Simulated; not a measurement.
# Is MgTa3N (Ta3MgN antiperovskite) a stable metal?

The plan: relax MgTa3N (Ta3MgN antiperovskite), check its phonons, and, if the lattice is stable, compute its Eliashberg function and ρ(T).

Program: an electronic-structure code. Level of theory: DFT PBE, scalar-relativistic, plane waves, PAW. Results are calculated unless marked as measured.

The structure was built from a prototype and need not be the compound's stable phase.

**1. Starting point**

It takes space group Pm-3m (No. 221, cubic). The conventional cell has a = 4.338 Å, b = 4.338 Å, c = 4.338 Å, α = 90.00°, β = 90.00°, γ = 90.00°. Nearest to Mg lie 12 Ta at 3.07 Å. Nearest to Ta lie 2 N at 2.17 Å. N has 6 Ta at 2.17 Å nearest. Farther neighbours and most contacts between anions are not listed.

**2. Relaxation**

The structure is brought to rest under this functional.

Contents of input.yaml:

```yaml
crystal:
  lattice:
    - [4.33841, 0.0, 0.0]
    - [0.0, 4.33841, 0.0]
    - [0.0, 0.0, 4.33841]
  atoms:
    - { symbol: Mg, position: [0.0, 0.0, 0.0] }
    - { symbol: Ta, position: [0.5, 0.5, 0.0] }
    - { symbol: Ta, position: [0.5, 0.0, 0.5] }
    - { symbol: Ta, position: [0.0, 0.5, 0.5] }
    - { symbol: "N", position: [0.5, 0.5, 0.5] }
kpoints:
  mp_grid: { grid: [6, 6, 6] }
hamiltonian:
  xc: pbe
scf:
  occupations: { method: gaussian, width: 0.1 }
output:
  forces: true
  stress: true
  eigenvalues: true
relax:
  adjacent_minimum: "off"
  f_tol: 0.005
  max_steps: 80
  cell: { stress_tol: 0.05 }
```

On the command line:

```bash
> dft run input.yaml --threads 4 --pin off --max-ram 16384MiB --backend cpu --events-out ev --progress --plain --runs-dir out
```

Numbers of over 12 decimals in the logs are rounded to 6 here.

Output:

```text
Engine: dft, aarch64-unknown-linux-gnu
Pseudopotentials: kind: paw
Pseudopotential: Mg, paw, valence charge 10, recommended cutoff 420 eV (normal), Mg.paw
Pseudopotential: Ta, paw, valence charge 13, recommended cutoff 420 eV (normal), Ta.paw
Pseudopotential: N, paw, valence charge 5, recommended cutoff 420 eV (normal), N.paw
Functional definition: PBE
  parameter kappa = 0.804
  parameter beta = 0.066725
  exchange = pbe_x(kappa = kappa, mu = beta*pi^2/3)
  correlation = pbe_c(beta = beta)
Crystal: 5 atoms, lattice volume = 81.657 Å³
Basis set: ecut = 420 eV, 1575 PW (Γ), exchange–correlation on 60×60×60 points (8 copies of the dense FFT grid, shifted against one another)
Bands: 33, of which v1, the nominal top of the filled ones, is band 27 counted from 1 (26 counted from 0)
Symmetry: 48 space group operations
Space group: Pm-3m (ITA 221), of the structure as read, at distance tolerance 4.3e-5 Å
k-points: 20 of 216
Non-local potential: Mg, projectors of the file, l = 0: 3, l = 1: 2, l = 2: 1
Non-local potential: Ta, projectors of the file, l = 0: 3, l = 1: 2, l = 2: 2, l = 3: 1
Non-local potential: N, projectors of the file, l = 0: 2, l = 1: 2, l = 2: 1
PAW form: soft (Blöchl's): semilocal exchange-correlation on the pseudo side does not see the compensation charge
PAW one-centre angular grid: Mg, 110 points (default); XC on 64 Gauss nodes
PAW one-centre angular grid: Ta, 590 points (default); XC on 64 Gauss nodes
PAW one-centre angular grid: N, 110 points (default); XC on 64 Gauss nodes
Initial density: superposition of atomic densities (neutral atoms: chi_scale 0, normalization atom), corrected by the library's trained network
Initial wavefunctions: pseudopotential atomic-orbital guess
Functional: x = pbe(κ = 0.804, μ = 0.219515), c = pbe(β = 0.066725)
SCF iter   1: F=—  HF=-32105.676021 eV  |F-HF|=—  |Δ(HF+E_count)|=         —  Δρ=5.74e-3  dr2=4.76e-2  ethr=1.77e-3  ⟨swp⟩=5.1  Hψ=2605  notcnv=0
preconditioner: auto → Kerker (q_TF=auto, 2.547 Å⁻¹)  [metal: Δε(μ)=0.028 eV  Ē_g=6.218 eV  σ=0.100 eV  W_gap=0.15  n_scr=26 (ndim 8)  ℏωp=19.3 eV  f_vac=0.000  D(μ)=6.48/eV (n_scr^D=80)]
SCF iter   2: F=—  HF=-32105.666873 eV  |F-HF|=—  |Δ(HF+E_count)|=   9.15e-3  Δρ=3.05e-3  dr2=1.49e-2  ethr=8.81e-5  ⟨swp⟩=1.2  Hψ=838  notcnv=0
SCF iter   3: F=—  HF=-32105.662606 eV  |F-HF|=—  |Δ(HF+E_count)|=   4.27e-3  Δρ=1.08e-3  dr2=2.51e-3  ethr=2.76e-5  ⟨swp⟩=2.2  Hψ=889  notcnv=0  defer=1
SCF iter   4: F=—  HF=-32105.661967 eV  |F-HF|=—  |Δ(HF+E_count)|=   6.39e-4  Δρ=3.97e-4  dr2=1.21e-4  ethr=4.65e-6  ⟨swp⟩=2.0  Hψ=868  notcnv=0  defer=1
SCF iter   5: F=—  HF=-32105.661932 eV  |F-HF|=—  |Δ(HF+E_count)|=   3.48e-5  Δρ=6.47e-5  dr2=5.58e-6  ethr=2.25e-7  ⟨swp⟩=2.0  Hψ=878  notcnv=0  defer=1
SCF iter   6: F=—  HF=-32105.662399 eV  |F-HF|=—  |Δ(HF+E_count)|=   4.67e-4  Δρ=2.53e-5  dr2=3.76e-7  ethr=1.03e-8  ⟨swp⟩=2.0  Hψ=1192  notcnv=0  defer=1
SCF iter   7: F=-32105.662399 eV  HF=-32105.662399 eV  |F-HF|=3.43e-8  |Δ(HF+E_count)|=   1.46e-7  Δρ=7.54e-6  dr2=5.24e-8  ethr=1.85e-10  ⟨swp⟩=7.0  Hψ=2815  notcnv=0
SCF 1 converged in 7 iterations: F = -32105.662399 eV  dr2 = 5.24e-8
  greatest PAW one-centre occupation: 1.000 electrons in one spin orbital (limit 2), on the Mg atom at site 0 (counted from 0), in its partial waves of l = 0
relax step   1: F+E_penalty+E_count = -32105.66239859 eV  Δ(F+E_penalty+E_count) = +0.000e0 eV  max|allowed force component| = 2.899e-29 eV/Å  Δτ_max = 0.0000 Å  P = -5.623 GPa  Ω = 81.657 Å³  (7 SCF iters, dr2 threshold 1.00e-7 eV, accepted)
Crystal: 5 atoms, lattice volume = 76.915 Å³
Basis set: ecut = 420 eV, 1503 PW (Γ), exchange–correlation on 60×60×60 points (8 copies of the dense FFT grid, shifted against one another)
Initial density: handed on by an earlier stage of this run
Initial wavefunctions: those handed on with the density
iter 1 solved again at ethr=3.96e-5 eV; its pass at ethr=3.10e-3 eV (dr2=2.14e-2 eV) is discarded
SCF iter   1: F=—  HF=-32105.674566 eV  |F-HF|=—  |Δ(HF+E_count)|=         —  Δρ=5.22e-3  dr2=2.21e-2  ethr=3.96e-5  ⟨swp⟩=2.0  Hψ=3440  notcnv=0
preconditioner: auto → Kerker (q_TF=auto, 2.572 Å⁻¹)  [metal: Δε(μ)=0.024 eV  Ē_g=6.485 eV  σ=0.100 eV  W_gap=0.13  n_scr=26 (ndim 8)  ℏωp=19.9 eV  f_vac=0.000  D(μ)=6.90/eV (n_scr^D=80)]
SCF iter   2: F=—  HF=-32105.669979 eV  |F-HF|=—  |Δ(HF+E_count)|=   4.59e-3  Δρ=1.13e-3  dr2=1.02e-3  ethr=3.96e-5  ⟨swp⟩=2.0  Hψ=827  notcnv=0
SCF iter   3: F=—  HF=-32105.669874 eV  |F-HF|=—  |Δ(HF+E_count)|=   1.05e-4  Δρ=5.59e-4  dr2=2.55e-4  ethr=1.89e-6  ⟨swp⟩=2.2  Hψ=954  notcnv=0
SCF iter   4: F=—  HF=-32105.670233 eV  |F-HF|=—  |Δ(HF+E_count)|=   3.59e-4  Δρ=7.82e-5  dr2=1.00e-5  ethr=4.73e-7  ⟨swp⟩=2.5  Hψ=1074  notcnv=0
SCF iter   5: F=-32105.670231 eV  HF=-32105.670231 eV  |F-HF|=2.23e-7  |Δ(HF+E_count)|=   2.11e-6  Δρ=1.98e-5  dr2=3.37e-7  ethr=9.26e-10  ⟨swp⟩=5.0  Hψ=3184  notcnv=0
SCF 2 converged in 5 iterations: F = -32105.670231 eV  dr2 = 3.37e-7
relax step   2: F+E_penalty+E_count = -32105.67023086 eV  Δ(F+E_penalty+E_count) = -7.832e-3 eV  max|allowed force component| = 1.024e-29 eV/Å  Δτ_max = 0.0000 Å  P = +6.000 GPa  Ω = 76.915 Å³  energy of the carried Pulay correction = +4.587e-3 eV  (5 SCF iters, dr2 threshold 5.00e-7 eV, accepted)
Crystal: 5 atoms, lattice volume = 79.292 Å³
Basis set: ecut = 420 eV, 1551 PW (Γ), exchange–correlation on 60×60×60 points (8 copies of the dense FFT grid, shifted against one another)
iter 1 solved again at ethr=1.27e-5 eV; its pass at ethr=3.10e-3 eV (dr2=6.88e-3 eV) is discarded
SCF iter   1: F=—  HF=-32105.710227 eV  |F-HF|=—  |Δ(HF+E_count)|=         —  Δρ=2.86e-3  dr2=7.08e-3  ethr=1.27e-5  ⟨swp⟩=2.0  Hψ=3290  notcnv=0
preconditioner: auto → Kerker (q_TF=auto, 2.559 Å⁻¹)  [metal: Δε(μ)=0.040 eV  Ē_g=6.298 eV  σ=0.100 eV  W_gap=0.22  n_scr=26 (ndim 8)  ℏωp=19.6 eV  f_vac=0.000  D(μ)=6.91/eV (n_scr^D=80)]
SCF iter   2: F=—  HF=-32105.708779 eV  |F-HF|=—  |Δ(HF+E_count)|=   1.45e-3  Δρ=6.06e-4  dr2=3.18e-4  ethr=1.27e-5  ⟨swp⟩=2.0  Hψ=818  notcnv=0
SCF iter   3: F=—  HF=-32105.709197 eV  |F-HF|=—  |Δ(HF+E_count)|=   4.18e-4  Δρ=3.05e-4  dr2=8.48e-5  ethr=5.88e-7  ⟨swp⟩=2.4  Hψ=1003  notcnv=0
SCF iter   4: F=—  HF=-32105.709177 eV  |F-HF|=—  |Δ(HF+E_count)|=   2.04e-5  Δρ=4.28e-5  dr2=3.63e-6  ethr=1.57e-7  ⟨swp⟩=2.1  Hψ=909  notcnv=0
SCF iter   5: F=-32105.709176 eV  HF=-32105.709176 eV  |F-HF|=9.17e-8  |Δ(HF+E_count)|=   7.68e-7  Δρ=1.30e-5  dr2=1.38e-7  ethr=9.26e-10  ⟨swp⟩=6.7  Hψ=2789  notcnv=0
SCF 3 converged in 5 iterations: F = -32105.709176 eV  dr2 = 1.38e-7
relax step   3: F+E_penalty+E_count = -32105.70917628 eV  Δ(F+E_penalty+E_count) = -3.895e-2 eV  max|allowed force component| = 1.480e-29 eV/Å  Δτ_max = 0.0000 Å  P = -0.273 GPa  Ω = 79.292 Å³  energy of the carried Pulay correction = +2.254e-3 eV  (5 SCF iters, dr2 threshold 5.00e-7 eV, accepted)
[...]
relax step   4: F+E_penalty+E_count = -32105.70937434 eV  Δ(F+E_penalty+E_count) = -1.981e-4 eV  max|allowed force component| = 4.067e-29 eV/Å  Δτ_max = 0.0000 Å  P = -0.012 GPa  Ω = 79.185 Å³  energy of the carried Pulay correction = +2.357e-3 eV  (3 SCF iters, dr2 threshold 1.87e-7 eV, accepted)
[...]
relax step   5: F+E_penalty+E_count = -32105.70722503 eV  Δ(F+E_penalty+E_count) = +2.149e-3 eV  max|allowed force component| = 1.946e-29 eV/Å  Δτ_max = 0.0000 Å  P = -0.053 GPa  Ω = 79.185 Å³  stress off target by 5.27e-2 GPa  SCF on the basis re-selected at this cell (its energy is not comparable with the rows above)  (6 SCF iters)
[...]
relax step   6: F+E_penalty+E_count = -32105.70724979 eV  Δ(F+E_penalty+E_count) = -2.475e-5 eV  max|allowed force component| = 2.795e-29 eV/Å  Δτ_max = 0.0000 Å  P = +0.000 GPa  Ω = 79.164 Å³  energy of the carried Pulay correction = +2.122e-5 eV  (4 SCF iters, dr2 threshold 6.96e-9 eV, accepted)
iter 1 solved again at ethr=3.45e-8 eV; its pass at ethr=3.10e-3 eV (dr2=1.86e-5 eV) is discarded
SCF iter   1: F=—  HF=-32105.706803 eV  |F-HF|=—  |Δ(HF+E_count)|=         —  Δρ=1.30e-5  dr2=8.84e-8  ethr=3.45e-8  ⟨swp⟩=3.3  Hψ=4534  notcnv=0
SCF iter   2: F=—  HF=-32105.707250 eV  |F-HF|=—  |Δ(HF+E_count)|=   4.47e-4  Δρ=8.36e-6  dr2=5.41e-8  ethr=1.64e-10  ⟨swp⟩=3.0  Hψ=1380  notcnv=0
SCF iter   3: F=—  HF=-32105.707250 eV  |F-HF|=—  |Δ(HF+E_count)|=   7.18e-9  Δρ=4.45e-6  dr2=1.37e-8  ethr=1.00e-10  ⟨swp⟩=2.0  Hψ=753  notcnv=0
SCF iter   4: F=—  HF=-32105.707250 eV  |F-HF|=—  |Δ(HF+E_count)|=   1.21e-9  Δρ=2.28e-6  dr2=2.81e-9  ethr=2.54e-11  ⟨swp⟩=2.0  Hψ=760  notcnv=0
SCF iter   5: F=-32105.707250 eV  HF=-32105.707250 eV  |F-HF|=3.27e-11  |Δ(HF+E_count)|=  2.98e-10  Δρ=2.10e-7  dr2=3.20e-11  ethr=1.00e-12  ⟨swp⟩=4.1  Hψ=2961  notcnv=0
SCF 7 converged in 5 iterations: F = -32105.707250 eV  dr2 = 3.20e-11
relax step   7: F+E_penalty+E_count = -32105.70724979 eV  Δ(F+E_penalty+E_count) = -4.766e-10 eV  max|allowed force component| = 6.784e-30 eV/Å  Δτ_max = 0.0000 Å  P = -0.000 GPa  Ω = 79.164 Å³  stress off target by 1.20e-4 GPa  SCF on the basis re-selected at this cell (its energy is not comparable with the rows above)  (5 SCF iters)
basis re-selected at this cell: Δ(F+E_penalty+E_count) = -4.766e-10 eV, ΔP = -0.000 GPa vs the last step (what re-selecting the basis moved, of the pressure what is left beyond the Pulay correction that the steps carried, after the strain that the cell walked since its last selection, with what the two solves' SCF thresholds leave and, on support functions, any second-order correction that the steps lacked; it is no  [...]
SCF converged after 5 iterations
Free energy (F): -32105.707250 eV
Harris-Foulkes:  -32105.707250 eV  (|F-HF|=3.27e-11)
Internal energy: -32105.672856 eV  (E = F + TS)
E sigma→0 (E₀):  -32105.690053 eV
Entropy (-TS):   -0.034393 eV (-6.879 meV/atom)
Fermi energy:    15.778504 eV
--- Per-component energies (eV) ---
  E_band       = -675.584414
  E_kinetic    = 1306.314894
  E_local      = -3517.039300  (includes V_loc(G=0)·N_el)
  E_nonlocal   = 183.632359
  E_hartree    = 1230.958103
  E_xc         = -744.564980
  E_vxc        = -726.167994  (∫ρ·V_xc dr)
  E_paw        = -25608.669619  (= ΣΔE_a)
  E_vpaw       = -384.241133  (= ΣTr[D̂ρ^β])
  E_aug_tail   = 0.000575  (compensation charges beyond the density's cutoff)
  E_ewald      = -4956.304887
  E_smearing   = -0.034393  (= −TS)
  E_closure    = 0.000000  (closes the sum)
  Σ components = -32105.707250   (vs F -32105.707250, Δ=0.00e0)
--- Forces (eV/Å), atoms counted from 1 ---
  atom   1  Mg     0.00000000    -0.00000000     0.00000000
  atom   2  Ta     0.00000000     0.00000000     0.00000000
  atom   3  Ta    -0.00000000     0.00000000     0.00000000
  atom   4  Ta     0.00000000    -0.00000000     0.00000000
  atom   5  N     -0.00000000     0.00000000     0.00000000
  max |Σ_I F_I| component: 1.53e-29 eV/Å
--- Stress (GPa, compression-positive) ---
       -0.000120       0.000000      -0.000000
        0.000000      -0.000120      -0.000000
       -0.000000      -0.000000      -0.000120
  P = ⅓ Tr σ = -0.0001 GPa (-0.001 kbar)
--- Band table (eV; the first three rows and the last of 20) ---
  k-point 0: bands = [... 23 lower, 12.8567, 12.8567, 12.8567, 17.3532, 17.3532, 17.3532, 18.4005, 18.4005, ... 2 higher]
  k-point 1: bands = [... 23 lower, 13.0741, 13.2208, 13.2208, 17.0337, 17.0337, 17.0789, 17.2323, 18.7420, ... 2 higher]
  k-point 2: bands = [... 23 lower, 13.6818, 13.6818, 13.9364, 16.2771, 16.5226, 17.0429, 17.0429, 18.4412, ... 2 higher]
  k-point 19: bands = [... 23 lower, 14.5679, 15.2137, 15.2137, 15.2137, 15.6261, 15.6261, 15.6261, 18.2647, ... 2 higher]
--- Relaxed structure (5 steps of the walk, 5 accepted, 2 SCFs on fresh bases) ---
  F+E_penalty+E_count = -32105.70724979 eV   max|allowed force component| = 6.784e-30 eV/Å   (the final SCF, on the basis selected at the relaxed cell)
  cell:  # Å, volume = 79.1638 Å³
    - [4.293804, 0, 0]
    - [0, 4.293804, 0]
    - [0, 0, 4.293804]
  atoms:
    - { symbol: Mg, position: [0, 0, 0] }
    - { symbol: Ta, position: [0.5, 0.5, 0] }
    - { symbol: Ta, position: [0.5, 0, 0.5] }
    - { symbol: Ta, position: [0, 0.5, 0.5] }
    - { symbol: N, position: [0.5, 0.5, 0.5] }
```

Run time: 6.3 s. Hardware: 4 threads of Arm Neoverse V1, shared host; peak memory 0.42 GiB.

Step by step:

```csv
step,energy less that of the first step (eV),largest force component (eV/Å),pressure (GPa),volume (Å³)
1,0.0000,0.0000,-5.62,81.66
2,-0.0078,0.0000,6.00,76.92
3,-0.0468,0.0000,-0.27,79.29
4,-0.0470,0.0000,-0.01,79.19
5*,-0.0448,0.0000,-0.05,79.19
6,-0.0449,0.0000,0.00,79.16
7*,-0.0449,0.0000,0.00,79.16
```

Relaxation steps marked * repeat the geometry before them on a plane-wave basis chosen anew for their cell, so energy and pressure can jump there.

The run keeps the 48 symmetry operations that it works with, so distortions that break them were not tested.

```csv
"conventional cell, symmetrised",before,after,change
a (Å),4.338,4.294,-1.0 %
b (Å),4.338,4.294,-1.0 %
c (Å),4.338,4.294,-1.0 %
volume (Å³/atom),16.33,15.83,-3.1 %
```

Final coordinates:

```xyz
5
Lattice="4.2938 0.0000 0.0000 0.0000 4.2938 0.0000 0.0000 0.0000 4.2938" Properties=species:S:1:pos:R:3 pbc="T T T"
Mg    0.0000    0.0000    0.0000
Ta    2.1469    2.1469    0.0000
Ta    2.1469    0.0000    2.1469
Ta    0.0000    2.1469    2.1469
N     2.1469    2.1469    2.1469
```

This step gave:

```yaml
pressure: -1.20e-4 GPa
volume_per_atom: 15.83 Å³
metallic_on_mesh: yes
gap_on_the_k_mesh: 0 eV
```

The largest force is now zero by symmetry and the largest stress component 1.2e-4 GPa, small enough for phonons.

(Part 1 of 2 ends here.)

[Logs are printed without paths, hosts, clocks, repeated set-up lines and the standing remarks that a program may print on its own settings, such as how far it seeks lower states.]

[Hosts, paths, dates, database ids (printed as entryN), source tags and the programs' standing remarks are cut or masked in the printed files.]
